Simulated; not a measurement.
# How settings change the result for liquid Al2O3 at 2400 K (210 atoms), part 2 of 2

One fixed geometry of liquid Al2O3 at 2400 K (210 atoms) is solved on a ladder of settings. A setting counts as converged where the r.m.s. difference of forces stays under 1 % of the r.m.s. force.

Kohn-Sham DFT, PBE, PAW (set soft_2), plane waves.

The cell: 84 Al and 126 O. The starting topology of bonds comes from the classical model. Sampling is at Γ alone, for a cell whose shortest periodic width is 13 Å.

So far. Step 3 (Support functions low): Forces differ from the reference by 0.97 meV/Å r.m.s., 0.038 % of their size, well within a tolerance of 1 %; the energy by -4.7 meV/atom and the pressure by +0.022 GPa. It took 38 s and 13 cycles; the reference's time can't be set against it, since the two runs asked for unlike analyses. The two runs also began from different starting densities, which bears on cycles and time.

### Step 5. Functional r2SCAN (500 eV)

The meta-GGA r2SCAN uses the kinetic energy density as well as the density and its gradient. Besides, the cutoff goes from 420 to 500 eV.

This step: Kohn-Sham DFT, r2SCAN, PAW (set soft_2), plane waves.

input.yaml

```yaml
crystal:
  lattice:
    - [13.4504, 0.0, 0.0]
    - [0.0, 13.4504, 0.0]
    - [0.0, 0.0, 13.4504]
  atoms:
    [... the 210 atom lines of step 2 ...]
kpoints:
  mp_grid: { grid: [1, 1, 1] }
hamiltonian:
  xc: r2scan
scf:
  occupations: { method: fermi_dirac, width: 0.05 }
output:
  forces: true
  stress: true
  populations: true
  dos:
    method: { smearing: { sigma: 0.1 } }
    de: 0.1
    projected: { site_lists: { Al: [Al], O: [O] } }
  eigenvalues: true
```

On the command line:

```console
$ dft run input.yaml --threads 16 --pin off --max-ram 31232MiB --backend cpu --events-out ev --progress --plain --runs-dir out
```

Numbers of over 12 decimals in the logs are rounded to 6 here.

Output:

```text
[...]
Crystal: 210 atoms, lattice volume = 2433.356 Å³
Basis set: ecut = 500 eV, 61805 PW (Γ), exchange–correlation on 400×400×400 points (64 copies of the dense FFT grid, shifted against one another)
Bands: 714, of which v1, the nominal top of the filled ones, is band 504 counted from 1 (503 counted from 0)
Symmetry: 1 space group operations
[...]
k-points: 1
[...]
SCF iter   1: F=—  HF=-117250.485559 eV  |F-HF|=—  |Δ(HF+E_count)|=         —  Δρ=9.10e-3  dr2=2.74e0  dr2_τ=1.34e1  ethr=1.77e-3  ⟨swp⟩=6.0  Hψ=3215  notcnv=0  defer=77
[...]
SCF iter   9: F=—  HF=-117256.757807 eV  |F-HF|=—  |Δ(HF+E_count)|=   1.48e-6  Δρ=6.14e-6  dr2=9.32e-7  dr2_τ=1.00e-7  ethr=6.24e-10  ⟨swp⟩=2.0  Hψ=931  notcnv=0  defer=203
SCF iter  10: F=-117256.757807 eV  HF=-117256.757807 eV  |F-HF|=2.04e-8  |Δ(HF+E_count)|=   3.84e-8  Δρ=1.92e-6  dr2=8.78e-8  dr2_τ=9.37e-9  ethr=9.92e-12  ⟨swp⟩=16.0  Hψ=4224  notcnv=0
SCF 1 converged in 10 iterations: F = -117256.757807 eV  dr2 = 8.78e-8
[...]
SCF converged after 10 iterations
Free energy (F): -117256.757807 eV
[...]
Internal energy: -117256.757807 eV  (E = F + TS)
E sigma→0 (E₀):  -117256.757807 eV
Entropy (-TS):   -0.000000 eV (-0.000 meV/atom)
Fermi energy:    6.453279 eV
[...]
Σ components = -117256.757807   (vs F -117256.757807, Δ=0.00e0)
--- Forces (eV/Å), atoms counted from 1 ---
  atom   1  Al    -8.32652965     3.20023203    -7.16912547
  atom   2  Al     0.61844089     1.13474044     3.76838631
  atom   3  Al     0.72313398    -2.54491843     4.06987601
  atom   4  Al    -6.12423589     2.68252963    -0.26021706
[...]
atom 210  O      0.13604330    -1.38566378    -0.20072871
  max |Σ_I F_I| component: 6.01e-4 eV/Å
--- Stress (GPa, compression-positive) ---
        3.991761      -1.916165       0.447419
       -1.916172       0.011068      -1.364594
        0.447433      -1.364624      -0.502048
  P = ⅓ Tr σ = 1.1669 GPa (11.669 kbar)
--- Band table (eV) ---
[...]
--- Löwdin populations: 210 sites ---
  site symbol       q [e]
     0     Al      1.6019
     1     Al      1.6305
     2     Al      1.6441
[...]
209      O      6.8312
  spilling = 0.009140 (of n_electrons = 1008.000000)
```

Run time: 20 s. Hardware: 16 threads of AMD EPYC 9R45, shared host; peak memory 8.1 GiB; 4.7 min of CPU time.

Forces differ from the reference by 126 meV/Å r.m.s., 4.9 % of their size; the pressure by -5.0 GPa and the gap by +0.55 eV. It took 20 s and 10 cycles; the reference's time can't be set against it, since the two runs asked for unlike analyses.

### Step 6. Functional r2SCAN (500 eV)

The meta-GGA r2SCAN uses the kinetic energy density as well as the density and its gradient. Besides, the cutoff goes from 420 to 500 eV.

input.yaml, as its differences from that of step 5:

```diff
@@ -18,3 +18,3 @@
   dos:
-    method: { smearing: { sigma: 0.1 } }
+    method: { smearing: { sigma: 0.15 } }
     de: 0.1
```

Output:

```text
[...]
Crystal: 210 atoms, lattice volume = 2433.356 Å³
Basis set: ecut = 500 eV, 61805 PW (Γ), exchange–correlation on 400×400×400 points (64 copies of the dense FFT grid, shifted against one another)
Bands: 714, of which v1, the nominal top of the filled ones, is band 504 counted from 1 (503 counted from 0)
Symmetry: 1 space group operations
[...]
k-points: 1
[...]
SCF iter   1: F=—  HF=-117250.485559 eV  |F-HF|=—  |Δ(HF+E_count)|=         —  Δρ=9.10e-3  dr2=2.74e0  dr2_τ=1.34e1  ethr=1.77e-3  ⟨swp⟩=6.0  Hψ=3215  notcnv=0  defer=77
[...]
SCF iter   9: F=—  HF=-117256.757807 eV  |F-HF|=—  |Δ(HF+E_count)|=   1.48e-6  Δρ=6.14e-6  dr2=9.32e-7  dr2_τ=1.00e-7  ethr=6.24e-10  ⟨swp⟩=2.0  Hψ=931  notcnv=0  defer=203
SCF iter  10: F=-117256.757807 eV  HF=-117256.757807 eV  |F-HF|=2.04e-8  |Δ(HF+E_count)|=   3.84e-8  Δρ=1.92e-6  dr2=8.78e-8  dr2_τ=9.37e-9  ethr=9.92e-12  ⟨swp⟩=16.0  Hψ=4224  notcnv=0
SCF 1 converged in 10 iterations: F = -117256.757807 eV  dr2 = 8.78e-8
[...]
SCF converged after 10 iterations
Free energy (F): -117256.757807 eV
[...]
Internal energy: -117256.757807 eV  (E = F + TS)
E sigma→0 (E₀):  -117256.757807 eV
Entropy (-TS):   -0.000000 eV (-0.000 meV/atom)
Fermi energy:    6.453279 eV
[...]
Σ components = -117256.757807   (vs F -117256.757807, Δ=0.00e0)
--- Forces (eV/Å), atoms counted from 1 ---
  atom   1  Al    -8.32652965     3.20023203    -7.16912547
  atom   2  Al     0.61844089     1.13474044     3.76838631
  atom   3  Al     0.72313398    -2.54491843     4.06987601
  atom   4  Al    -6.12423589     2.68252963    -0.26021706
[...]
atom 210  O      0.13604330    -1.38566378    -0.20072871
  max |Σ_I F_I| component: 6.01e-4 eV/Å
--- Stress (GPa, compression-positive) ---
        3.991761      -1.916165       0.447419
       -1.916172       0.011068      -1.364594
        0.447433      -1.364624      -0.502048
  P = ⅓ Tr σ = 1.1669 GPa (11.669 kbar)
--- Band table (eV) ---
[...]
--- Löwdin populations: 210 sites ---
  site symbol       q [e]
     0     Al      1.6019
     1     Al      1.6305
     2     Al      1.6441
[...]
209      O      6.8312
  spilling = 0.009140 (of n_electrons = 1008.000000)
```

Run time: 20 s. Hardware: 16 threads; peak memory 8.1 GiB.

Forces differ from the reference by 126 meV/Å r.m.s., 4.9 % of their size; the pressure by -5.0 GPa and the gap by +0.55 eV. It took 20 s and 10 cycles; the reference's time can't be set against it, since the two runs asked for unlike analyses.

### Step 7. What each setting buys

Each row is set against the plane-wave reference (Kohn-Sham DFT, PBE, PAW (set soft_2), plane waves; r.m.s. force component 2.55 eV/Å). Energies are set beside the reference only for runs with its functional, potentials and electron count. Times are for 16 threads of AMD EPYC 9R45, shared host. The reference's time includes grids, which some other runs skip.

```tsv
run	Δ force, r.m.s. (meV/Å)	share of r.m.s. force (%)	Δ energy (meV/atom)	Δ pressure (GPa)	Δ gap (eV)	cycles	time	host memory (GiB)
reference	-	-	-	-	-	11	13 s	4.3
support functions low	0.971	0.038	-4.67	0.0216	7.0e-4	13	38 s	4.9
norm-conserving potentials (1240 eV)	23.3	0.911	-	-0.0837	-0.0057	15	48 s	17
functional r2SCAN (500 eV)	126	4.93	-	-5.04	0.545	10	20 s	8.1
functional r2SCAN (500 eV)	126	4.93	-	-5.04	0.545	10	20 s	8.1
```

### Step 8. The reference in detail

The comparisons rest on this run, so its electronic structure is set out here.

Neighbours are counted within 2.43 Å (O-Al).

Length of the force by element and coordination:

```tsv
element	coordination	atoms	mean length of the force (eV/Å)	spread	least	most
Al	all	84	4.59	2.21	0.886	11.4
Al	3	7	5.73	1.23	4.29	7.61
Al	4	58	4.76	2.29	0.886	11.4
Al	5	16	3.57	1.71	1.29	6.72
Al	6	3	4.16	2.68	2.22	7.95
O	all	126	3.35	2.02	0.354	11.7
O	2	33	3.52	2.25	0.634	9.68
O	3	87	3.18	1.87	0.354	11.7
O	4	6	4.82	2.06	1.08	8.09
```

Intrinsic-atomic-orbital charges by element and coordination:

```tsv
element	coordination	atoms	mean charge (e)	spread	least	most
Al	all	84	1.34	0.0378	1.25	1.44
Al	3	7	1.35	0.0356	1.31	1.42
Al	4	58	1.34	0.0368	1.25	1.44
Al	5	16	1.31	0.0262	1.25	1.35
Al	6	3	1.29	0.0094	1.28	1.30
O	all	126	-0.890	0.0335	-0.982	-0.807
O	2	33	-0.906	0.0354	-0.982	-0.837
O	3	87	-0.885	0.0299	-0.948	-0.831
O	4	6	-0.880	0.0435	-0.946	-0.807
```

States in the cell by windows of 1 eV, zero at the Fermi level; the larger projections on atomic orbitals stand beside the total:

```tsv
from (eV)	to (eV)	total	O p	Al p	Al s
-10	-9	12.2	9.1	0.9	1.8
-9	-8	45.4	34.3	3.9	6.0
-8	-7	73.2	56.3	7.5	7.2
-7	-6	97.1	77.2	12.0	5.1
-6	-5	119.4	100.4	12.7	3.0
-5	-4	127.9	112.9	9.8	1.9
-4	-3	119.3	109.1	6.0	1.1
-3	-2	107.9	101.1	3.6	0.6
-2	-1	50.0	47.3	1.5	0.2
-1	0	3.6	3.4	0.1	0.0
0	1	2.0	0.2	0.2	1.1
1	2	9.0	2.2	2.4	2.8
2	3	21.0	4.6	6.4	6.3
3	4	35.0	6.4	14.0	8.9
4	5	55.2	8.8	26.5	11.3
```

Between -23 and -10 eV lie 252 more states.

The levels nearest the highest filled one (over half full), pooled over k-points and spins:

```tsv
level less the highest filled one (eV)	occupation
-0.801	2
-0.714	2
-0.692	2
-0.546	2
-0.443	2
0	2
1.06	0
2.03	0
2.09	0
2.34	0
2.35	0
2.56	0
```

Valence density in the ac plane at fractional y = 0.108, with atoms of Al and O within 0.2 Å of it. It is the smooth field of the valence electrons, not physical close to the nuclei.

Values in e/Å³, 13 rows by 16 columns, each cell a mean:
```
0.0 0.1 0.1 0.2 0.1 0.3 2.5 1.3 0.2 0.3 0.1 0.0 0.0 0.0 0.0 0.0
0.0 0.0 0.2 1.1 0.9 0.2 0.4 0.2 0.2 0.3 0.1 0.3 0.4 0.1 0.1 0.1
0.0 0.1 0.1 0.5 0.4 0.1 0.1 0.2 0.6 0.3 0.2 2.2 3.6 0.4 0.4 0.2
0.3 2.5 1.1 0.2 0.8 0.7 0.1 0.2 0.4 0.2 0.1 0.3 0.3 0.1 0.1 0.1
0.3 1.7 0.7 0.2 2.8 2.3 0.2 0.5 0.3 0.1 0.3 0.2 0.1 0.0 0.1 0.1
0.2 0.1 0.1 0.1 0.1 0.1 0.1 0.8 0.5 0.1 0.1 0.2 0.2 0.1 0.9 1.6
0.2 0.2 1.2 0.6 0.1 0.1 0.1 0.1 0.3 0.3 0.2 2.7 2.6 0.2 0.8 1.3
0.1 0.2 0.7 0.5 0.1 0.3 0.2 0.2 1.9 3.7 0.4 1.0 1.0 0.1 0.1 0.1
0.1 0.1 0.2 1.3 1.1 0.1 0.0 0.1 0.3 0.6 0.2 0.4 0.2 0.1 0.2 0.1
0.4 0.3 0.3 2.8 2.2 0.1 0.0 0.1 0.1 0.1 0.6 4.1 1.4 0.1 0.0 0.1
0.2 0.2 0.1 0.2 0.1 0.1 0.1 0.5 1.5 0.3 0.1 0.5 0.3 0.2 0.3 0.1
0.1 0.4 0.5 0.1 0.1 0.1 0.1 0.4 0.9 0.2 0.0 0.0 0.1 1.9 3.9 0.4
0.1 0.5 0.7 0.2 0.1 0.1 0.3 0.2 0.1 0.1 0.0 0.0 0.0 0.3 0.6 0.1
```
Columns run along a (13.5 Å), rows up along c (13.5 Å). Atoms in or near the plane, at fractional coordinates: Al at (0.65, 0.71), Al at (0.58, 0.26), Al at (0.44, 0.47), Al at (0.26, 0.40), Al at (0.02, 0.36), O at (0.88, 0.10), O at (0.30, 0.66), O at (0.74, 0.47), O at (0.72, 0.25), O at (0.56, 0.40), O at (0.23, 0.28), O at (0.75, 0.80).

Electrostatic potential energy in the ac plane at fractional y = 0.108, with atoms of Al and O within 0.2 Å of it. With pseudopotentials it is smooth inside the atoms' cores, unlike the true potential.

Ten even steps from '0' (-28 eV) to '9' (11 eV), each cell a mean:
```
998744446888888303765567999999999999999
998865567886556313765457999999998767889
999998887554444678876678999999985454589
999999985345444688998899999964575565579
999999888788767778898899888700058655789
999988767889887545687787555543499999999
997213556787775354468885476468999999999
784001667840036454478886455478999999877
578768999951158766779998877888999998754
578999999998899998558999999888889998755
889999999999999887779999988887789996215
999999889988988545558999988632589996126
989996247655787457647878988300089999889
556787555465467545466101899733599999986
564478985565468877787111899888889999864
564478997455789999999767888888889999864
555788971006999999987544467545899999987
888877761017999999986456445000699999999
988864456789999999997544467323788999999
999864457899987667863577888877778999999
999987678999975445753599999887788423799
999977889999975444788999999988897000599
999865688999987667889999999999999645899
999854457899999888888889999999999999999
```
Columns run along a (13.5 Å; values clipped at the 3rd and 97th percentile), rows up along c (13.5 Å). Atoms in or near the plane, at fractional coordinates: Al at (0.65, 0.71), Al at (0.58, 0.26), Al at (0.44, 0.47), Al at (0.26, 0.40), Al at (0.02, 0.36), O at (0.88, 0.10), O at (0.30, 0.66), O at (0.74, 0.47), O at (0.72, 0.25), O at (0.56, 0.40), O at (0.23, 0.28), O at (0.75, 0.80).

Mean intrinsic-atomic-orbital charges: Al +1.34, O -0.89 e. The largest share in the top eV of filled states is O p (96 % of the projected weight), and in the lowest eV of empty states Al s (44 % of the projected weight).

### Step 9. Structure statistics

Bonds and neighbours are counted at the geometry of the runs.

Density 2.92 g/cm³, 11.59 Å³ an atom.

g(r), total and by pair (bins of 0.2 Å):

```tsv
r (Å)	total	O-O	O-Al	Al-Al
1.40	0.02	0.00	0.04	0.00
1.60	1.29	0.00	2.70	0.00
1.80	2.02	0.00	4.19	0.00
2.00	0.82	0.00	1.70	0.00
2.20	0.35	0.00	0.73	0.00
2.40	0.42	0.70	0.31	0.14
2.60	0.98	1.91	0.42	0.52
2.80	1.33	2.46	0.41	1.54
3.00	1.33	2.00	0.57	2.10
3.20	1.02	1.29	0.59	1.72
3.40	0.99	0.96	0.81	1.62
3.60	0.95	0.73	1.04	1.20
3.80	1.00	0.62	1.34	0.87
4.00	1.04	0.60	1.50	0.60
4.20	0.99	0.50	1.40	0.86
4.40	1.04	0.84	1.27	0.77
4.60	1.01	0.89	1.11	0.97
4.80	0.99	1.19	0.90	0.81
5.00	1.00	1.20	0.85	1.01
5.20	0.98	1.23	0.80	0.95
5.40	1.00	1.27	0.73	1.18
5.60	0.98	1.19	0.81	1.05
5.80	0.94	1.07	0.79	1.07
6.00	0.98	0.82	1.04	1.20
6.20	1.03	0.94	1.09	1.05
6.40	1.00	0.79	1.21	0.85
6.60	0.98	0.78	1.17	0.84
```

Bonds by pair of elements; cutoffs follow the first minimum of g(r), held within bounds set by covalent radii, and pairs that aren't listed don't count as bonded:

```tsv
pair A-B	cutoff (Å)	bonds	mean length (Å)	spread (Å)	shortest (Å)	B about A	A about B
O-Al	2.43	351	1.86	0.202	1.49	2.79	4.18
```

How many atoms have how many bonded neighbours:

```tsv
element	mean	2	3	4	5	6
Al	4.18	0	7	58	16	3
O	2.79	33	87	6	0	0
```

Oxygen atoms by the number of network formers (Si, P, Ge, B, Al, As, Ga) bound to them:

```tsv
network formers bound to O	O atoms	per cent
0	0	0
1	0	0
2	33	26.2
3	87	69
4	6	4.8
```

Network units: each former by its oxygen neighbours and how many of them bridge to another former:

```tsv
former	O neighbours	bridging O	atoms
Al	3	3	7
Al	4	4	58
Al	5	5	16
Al	6	6	3
```

Rings of the network by King's shortest-path rule, up to 12 atoms, one path for each pair of neighbours; H, halogens, alkali and alkaline-earth atoms are left out, and the last column divides by all other atoms, bonded or not:

```tsv
ring size (atoms)	rings	per network atom
4	35	0.167
6	72	0.343
8	132	0.629
10	78	0.371
12	25	0.119
```

First main peaks of g(r), for some of the pairs, lie near 2.8 Å (O-O), 1.7 Å (O-Al) and 3.1 Å (Al-Al). Counting bonds as in the table, 69 % of Al atoms have 4 and 69 % of O atoms have 3 bonded neighbours. 26 % of the oxygens bridge two formers (Al) and 0 % are non-bridging; 69 % join three; 5 % join four. The commonest Al unit has 4 oxygens, 4 of them shared with other formers (58 of 84 atoms). Rings of 8 atoms are the most common (39 % of those counted); sizes run from 4 to 12, where the search stops.

The surroundings of Al26, which has 3 bonded neighbours where the commonest count for Al is 4, nearest first, numbered as they follow in the input and with coordinates relative to it.

```tsv
atom	x	y	z	distance (Å)	bonds	intrinsic-atomic-orbital charge (e)	Fx	Fy	Fz (eV/Å)
Al26	0.00	0.00	0.00	0.00	3	1.31	-0.81	-4.85	5.80
O154	0.59	0.39	-1.38	1.55	2	-0.94	3.62	2.21	-6.17
O95	-1.40	0.84	0.51	1.71	2	-0.92	0.66	0.57	1.37
O128	1.25	-1.23	0.92	1.98	2	-0.91	1.31	4.05	-1.96
O207	-1.93	-0.81	-1.34	2.48	3	-0.88	-0.75	1.34	1.70
O112	1.58	1.82	0.69	2.51	3	-0.89	-4.52	1.54	1.04
O204	-0.95	-2.32	1.01	2.70	2	-0.89	-0.29	0.20	0.53
Al54	0.26	2.92	-0.05	2.93	3	1.31	6.47	-1.29	0.87
Al14	-2.81	0.94	-0.39	2.99	3	1.42	1.34	-4.42	-1.22
Al2	-2.25	-2.07	-0.13	3.06	4	1.31	0.51	1.19	3.78
Al74	2.86	1.26	-0.15	3.13	4	1.39	1.68	-2.90	-4.21
Al9	0.76	-2.55	1.74	3.18	3	1.36	-5.24	3.15	-3.19
```

The column of bonds counts only the pairs O-Al within 2.43 Å; other neighbours, such as metal atoms beside each other in a compound, aren't counted, and periodic images can show an atom twice.

### Step 10. What came out

```
free energy per atom                             : -556.3365 eV/atom
pressure                                         : 6.21 GPa
r.m.s. force component                           : 2.555 eV/Å
gap (highest filled to lowest empty level) : 1.063 eV
wall time of the 5 DFT runs                      : 2.3 min
```

No finished run tests a higher cutoff or a denser k-mesh on its own, so convergence there is open. Of the numerical variants, support functions low (0.038 %) stays within 1 % of the reference. Among the changes of functional, dispersion, potentials or spin set against this reference, functional r2SCAN (500 eV) moves the forces most, by 126 meV/Å r.m.s. (4.9 %). At 210 atoms the run with support functions low takes roughly 3.0 times the time of plane waves (whose run also made extra analyses, so the like-for-like ratio is larger), in 13 SCF cycles against 11. Differences between support functions and plane waves include what basis error the plane-wave run still has.

The highest filled and lowest empty levels differ by 1.06 eV (at Γ alone); a semilocal functional tends to put such gaps too low. In a disordered cell it changes from sample to sample and from frame to frame. Counting bonds as in the table, 69 % of Al atoms have 4 and 69 % of O atoms have 3 bonded neighbours. 26 % of the oxygens bridge two formers (Al) and 0 % are non-bridging; 69 % join three; 5 % join four.

Caveats: The force components of 2.6 eV/Å r.m.s. come partly from thermal motion and partly from the difference between the classical potential and DFT. The stress is far from hydrostatic: its diagonal is 9.0, 5.2, 4.4 GPa, compression counted positive. The pressure of 6.2 GPa is that of one thermal frame, in which the classical model's bond lengths enter as well as the volume, without the kinetic term.

[Logs are printed without paths, hosts, clocks, repeated set-up lines and the standing remarks that a program may print on its own settings, such as how far it seeks lower states.]

[Hosts, paths, dates, database ids (printed as entryN), source tags and the programs' standing remarks are cut or masked in the printed files.]
